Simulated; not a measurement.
Records of electronic-structure calculations.

**Current across vacuum gaps: V(100) / 4.75 Å vacuum / V(100) and others**

The cell holds 32 atoms: 32 V. Its edges and angles: a = 3.026 Å, b = 3.026 Å, c = 64.140 Å, α = 90.0°, β = 90.0°, γ = 90.0°. It derives from V. Regions: left lead, 16 atoms (16 V); right lead, 16 atoms (16 V). Vacuum lies along c.

| Property | Result |
| --- | --- |
| method | plane-wave DFT, PBEsol, PAW files; density and current solved under bias between two reservoirs (Landauer), atoms on ideal sites; PAW set soft_1 |
| program | unnamed code |
| settings of one run | cutoff 420 eV, 6×6×1 k-mesh, Fermi-Dirac occupations, smearing width 0.1 eV, left face V(100), right face V(100), gap width 4.75 A, plane to plane, PAW set soft 1 |
| cost | 3 runs, 22 min in all on 4 threads of Intel Xeon 6975P-C (Granite Rapids), shared host (the runs of this entry) |
| notes | This run has no spin polarisation, although V can carry a moment. The program’s warnings: xc potential rough in thin density. That is far under a work function; overlap of the surface potentials can’t be assumed to explain it, and resonant states of the two faces may carry the current. |
| I/V at 0.6 V, gap 3.25 Å | 0.2687 G0 per cell |
| I/V at 0.6 V, gap 4.75 Å | 0.1402 G0 per cell |
| I/V at 0.6 V, gap 6.5 Å | 0.02002 G0 per cell |
| decay constant β over all gaps | 0.808 Å⁻¹ |
| decay constant β between the two widest gaps | 1.11 Å⁻¹ |
| apparent barrier ħ²β²/8m from the widest gaps | 1.18 eV |

Between the two widest gaps the current (at 0.6 V) falls by a factor of 3.0 per ångström (β = 1.1 Å⁻¹), an apparent barrier of 1.2 eV. The gaps are counted from plane to plane of nuclei.

[Hosts, paths, dates, database ids (printed as entryN), source tags and the programs' standing remarks are cut or masked in the printed files.]
